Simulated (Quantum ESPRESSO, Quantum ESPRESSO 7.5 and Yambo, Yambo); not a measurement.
# Excitons of WS2 (2H monolayer) on ever denser meshes

How far does the k mesh set the exciton binding of WS2 (2H monolayer)?

Program: Quantum ESPRESSO 7.5 and Yambo 5.3.0. Level of theory: PBE and many-body steps on it, plane waves. Results are calculated unless marked as measured.

## (1) Starting point

The cell holds 3 atoms: 1 W and 2 S. Cell: a = 3.187 Å, b = 3.187 Å, c = 16.000 Å, α = 90.0°, β = 90.0°, γ = 120.0°. Vacuum lies along c.

The structure was relaxed with PBE. The runs that relaxed it are not among those shown. Spin-orbit coupling is left out unless a step names it.

## (2) Empty states on the mesh, 9×9×1 mesh, 109 bands

This step: Quantum ESPRESSO 7.5; DFT, PBE, plane waves, norm-conserving pseudopotentials.

The sums over transitions need many empty states on a uniform mesh; this step solves for them.

pw.in reads:

```
&control
  calculation = 'nscf'
  prefix = 'x'
  outdir = 'o'
  pseudo_dir = 'pseudo'
/
&system
  ibrav = 0
  nat = 3
  ntyp = 2
  ecutwfc = 62.0
  nbnd = 109
  force_symmorphic = .true.
/
&electrons
  conv_thr = 1e-9
  electron_maxstep = 80
  diago_full_acc = .true.
  diago_thr_init = 5e-6
/
ATOMIC_SPECIES
  W 183.84 W.upf
  S 32.06 S.upf
CELL_PARAMETERS angstrom
  3.1869307851 0.0000000002 0.0000000000
  -1.5934653927 2.7599630198 0.0000000000
  0.0000000000 0.0000000000 16.0000000000
ATOMIC_POSITIONS crystal
  W 0.3333333333 0.6666666667 0.5000000000
  S 0.6666666667 0.3333333333 0.5982130861
  S 0.6666666667 0.3333333333 0.4017869139
K_POINTS automatic
  9 9 1 0 0 0
```

Launch:

```console
> OMP_NUM_THREADS=1 mpirun -n 16 pw.x -nk 4 -in pw.in > pw.out
```

The program printed:

```text
Program PWSCF v.7.5 starts

     This program is part of the open-source Quantum ESPRESSO suite
     for quantum simulation of materials; please cite
         "P. Giannozzi et al., J. Phys.:Condens. Matter 21 395502 (2009);
         "P. Giannozzi et al., J. Phys.:Condens. Matter 29 465901 (2017);
         "P. Giannozzi et al., J. Chem. Phys. 152 154105 (2020);
     in publications or presentations arising from this work. More details at

     Atomic positions and unit cell read from directory:
     o/x.save/

     Message from routine setup:
[...]
k =-0.0000 0.2566 0.0000 (  7883 PWs)   bands (ev):

[...]
36.3458  37.1916  37.3157  37.6376  38.0104  38.1487  38.8715  39.0664
    39.2579  39.5277  39.8244  40.4976  41.2305  41.4651  41.8074  42.5756
    42.7327  43.3406  43.6437  43.6530  43.7483

          k =-0.0000 0.3849 0.0000 (  7849 PWs)   bands (ev):

     [... further k-points ...]

     highest occupied, lowest unoccupied level (ev):     0.6479    2.4592

     XML data file, pseudopotentials, collected wavefunctions

=------------------------------------------------------------------------------=
   JOB DONE.
=------------------------------------------------------------------------------=
```

Wall time 6.9 s (16 MPI ranks of Arm Neoverse V2, shared host); peak memory 1 GiB.

This step gave:

```
gap                                                           : 1.811 eV
k of the valence top                                          : 0.3333, 0.3333, 0
k of the conduction bottom                                    : 0.3333, 0.3333, 0
least direct gap                                              : 1.811 eV
k points computed                                             : 12
lowest point of the top converged band, above the valence top : 42.54 eV
```

On this mesh the gap is 1.811 eV.

The density comes from a self-consistent run that is not shown.

## (3) Conversion and set-up

This step: Yambo 5.3.0; conversion and set-up on PBE, plane waves, norm-conserving pseudopotentials.

The states are converted to the many-body program's format and the q mesh is built.

Launch:

```console
> (cd o/x.save; p2y > p2y.log; mv SAVE ../..); yambo > setup.log
```

The program printed:

```text
 Yambo, version 5.3.0

 [02] CORE Variables Setup
 =========================

  [02.01] Unit cells
  ==================

  Cell kind             :  HCP
  Atoms in the cell     :  W  S
  number of W  atoms    :  1
  number of S  atoms    :  2

  List of atomic masses
  Mass of W     :  183.8400
  Mass of S     :  32.06000

  List of atomic coordinates    : [cc]
  W1       : -0.49009E-09   3.4770       15.118      order 1
  S1       :   3.01121   1.73852  18.08734  order 2
  S2       :   3.01121   1.73852  12.14828  order 3

[...]
K/Q-points units:
 rlu = crystal or reduced units; cc = cartesian coordinates; iku = interal k-units

 Q [ 1]         [rlu]:  0.000000  0.000000  0.000000
 Q [ 2]         [rlu]: -0.48543E-17  0.11111       0.0000
 Q [ 3]         [rlu]: -0.97086E-17  0.22222       0.0000
[...]
Q [ 8]         [rlu]:  0.111111  0.333333  0.000000
 Q [ 9]         [rlu]:  0.111111  0.444444  0.000000
 Q [10]         [rlu]:  0.222222  0.222222  0.000000
 Q [11]         [rlu]:  0.222222  0.333333  0.000000
 Q [12]         [rlu]:  0.333333  0.333333  0.000000

  [03.01] X indexes
  =================

   [03.01.01] Sigma indexes
   ========================

 [06] Game Over & Game summary
```

## (4) Screening and self-energy, 9×9×1 mesh, 109 bands, screening to 129.3 eV

G0W0 replaces the xc potential by the self-energy, built once from these orbitals. Only a window of levels is corrected, while the sums run over the empty bands that the input names.

This step: G0W0 on PBE, plane waves, norm-conserving pseudopotentials.

gw1.in reads:

```
HF_and_locXC
gw0
dyson
ppa
em1d
rim_cut
rim_w
RandQpts= 3000000
RandGvec= 100 RL
CUTGeo= "slab z"
RandGvecW= 9 RL
EXXRLvcs= 62 Ry
VXCRLvcs= 248 Ry
Chimod= "HARTREE"
% BndsRnXp
 1 | 109 |
%
NGsBlkXp= 9.5 Ry
% LongDrXp
 1 | 1 | 0 |
%
% GbndRnge
 1 | 109 |
%
DysSolver= "n"
ExtendOut
PPAPntXp= 27.21138 eV
% QPkrange
 12 | 12 | 12 | 15 |
 1 | 1 | 12 | 15 |
%
```

Launch:

```console
> OMP_NUM_THREADS=2 mpirun -n 8 yambo -F gw1.in -J gw1 -C gw1 > gw1.log
```

The program printed:

```text
 Yambo, version 5.3.0

 [02] CORE Variables Setup
 =========================

  [... cell, symmetries and grids as in the set-up ...]

  [02.05] Energies & Occupations
  ==============================

  [X] === General ===
  [X] Electronic Temperature                        :  0.000000  0.000000 [eV K]
  [X] Bosonic    Temperature                        :  0.000000  0.000000 [eV K]
  [X] Finite Temperature mode                       : no
  [X] El. density                                   :  0.18475E+24 [cm-3]
[...]
QP @ state[ 1 ] b range                          :  12  15
  QP @ state[ 2 ] K range                          :  12  12
  QP @ state[ 2 ] b range                          :  12  15
  GF energies kind                                 : Perdew, Burke & Ernzerhof(X)+Perdew, Burke & Ernzerhof(C)
  GF WF`s kind                                     : Perdew, Burke & Ernzerhof(X)+Perdew, Burke & Ernzerhof(C)
  Xs energies kind                                 : Perdew, Burke & Ernzerhof(X)+Perdew, Burke & Ernzerhof(C)
  Xs WF`s kind                                     : Perdew, Burke & Ernzerhof(X)+Perdew, Burke & Ernzerhof(C)

 [14] Game Over & Game summary
```

Numbers from this step:

```
G0W0 gap on the points computed              : 2.864 eV
starting gap on the mesh                     : 1.811 eV
k of the valence top                         : 0.3333, 0.3333, 0
k of the conduction bottom                   : 0.3333, 0.3333, 0
least direct G0W0 gap on the computed points : 2.864 eV
```

The gap on the mesh goes from 1.81 eV to 2.86 eV, a correction of +1.05 eV.

The gap opens by 1.052 eV; the next steps shift the empty bands rigidly by 1.052 eV. The exciton steps add spin-orbit coupling, which this shift does not hold.

## (5) Empty states on the mesh, 9×9×1 mesh, 58 bands

This step: Quantum ESPRESSO 7.5; DFT, PBE with spin-orbit coupling, plane waves, norm-conserving pseudopotentials.

Changes to pw.in since step 2:

```diff
@@ -11,4 +11,6 @@
   ecutwfc = 62.0
-  nbnd = 109
+  nbnd = 58
   force_symmorphic = .true.
+  noncolin = .true.
+  lspinorb = .true.
 /
```

Launch:

```console
> OMP_NUM_THREADS=1 mpirun -n 16 pw.x -nk 4 -in pw.in > pw.out
```

The program printed:

```text
[banner, memory and clock lines left out]
Program PWSCF v.7.5 starts

     Atomic positions and unit cell read from directory:
     o/x.save/

     Message from routine setup:
     using ibrav=0 with symmetry is DISCOURAGED, use correct ibrav instead

     bravais-lattice index     =            0
     lattice parameter (alat)  =       6.0224  a.u.
     unit-cell volume          =     949.7132 (a.u.)^3
     number of atoms/cell      =            3
     number of atomic types    =            2
     number of electrons       =        26.00
[...]
13.3557  13.3558

          k =-0.0000 0.1283 0.0000 (  7865 PWs)   bands (ev):

[...]
13.4092  13.4092

          k =-0.0000 0.2566 0.0000 (  7883 PWs)   bands (ev):

[...]
8.8037   8.8037   9.6433   9.6433   9.7819   9.7819  10.5161  10.5161
    11.8297  11.8297  12.1308  12.1308  12.8383  12.8383  12.9504  12.9504
    13.6730  13.6731

          k =-0.0000 0.3849 0.0000 (  7849 PWs)   bands (ev):

     [... further k-points ...]

     highest occupied, lowest unoccupied level (ev):     0.8718    2.4273

     XML data file, pseudopotentials, collected wavefunctions
```

Elapsed: 6.6 s, on 16 MPI ranks; peak memory 1.2 GiB; 1.7 min of CPU time.

This step gave:

* gap: 1.555 eV
* k of the valence top: 0.3333, 0.3333, 0
* k of the conduction bottom: 0.3333, 0.3333, 0
* least direct gap: 1.555 eV
* k points computed: 12
* lowest point of the top converged band, above the valence top: 12.28 eV

On this mesh the gap is 1.555 eV.

The density comes from a self-consistent run that is not shown, made with spin-orbit coupling and fully relativistic files.

## (6) Conversion and set-up

This step: Yambo 5.3.0; conversion and set-up on PBE with spin-orbit coupling, plane waves, norm-conserving pseudopotentials.

Launch:

```console
> (cd o/x.save; p2y > p2y.log; mv SAVE ../..); yambo > setup.log
```

The program printed:

```text
 Yambo, version 5.3.0

 [02] CORE Variables Setup
 =========================

  [02.01] Unit cells
  ==================

  Cell kind             :  HCP
  Atoms in the cell     :  W  S
  number of W  atoms    :  1
  number of S  atoms    :  2

  List of atomic masses
  Mass of W     :  183.8400
  Mass of S     :  32.06000

  List of atomic coordinates    : [cc]
  W1       : -0.49009E-09   3.4770       15.118      order 1
  S1       :   3.01121   1.73852  18.08734  order 2
  S2       :   3.01121   1.73852  12.14828  order 3

[...]
K/Q-points units:
 rlu = crystal or reduced units; cc = cartesian coordinates; iku = interal k-units

 Q [ 1]         [rlu]:  0.000000  0.000000  0.000000
 Q [ 2]         [rlu]: -0.48543E-17  0.11111       0.0000
 Q [ 3]         [rlu]: -0.97086E-17  0.22222       0.0000
[...]
Q [ 8]         [rlu]:  0.111111  0.333333  0.000000
 Q [ 9]         [rlu]:  0.111111  0.444444  0.000000
 Q [10]         [rlu]:  0.222222  0.222222  0.000000
 Q [11]         [rlu]:  0.222222  0.333333  0.000000
 Q [12]         [rlu]:  0.333333  0.333333  0.000000

  [03.01] X indexes
  =================

   [03.01.01] Sigma indexes
   ========================

 [06] Game Over & Game summary
```

(Part 1 of 4 ends here.)

[Paths, hosts, dates, memory and timing lines, banners, echoed tables and standing remarks are left out of the program output.]

[Logs are printed without paths, hosts, clocks, repeated set-up lines and the standing remarks that a program may print on its own settings, such as how far it seeks lower states.]

[Runs of the session that timed out or met a known fault of the program may be left out.]

[Hosts, paths, dates, database ids (printed as entryN), source tags and the programs' standing remarks are cut or masked in the printed files.]
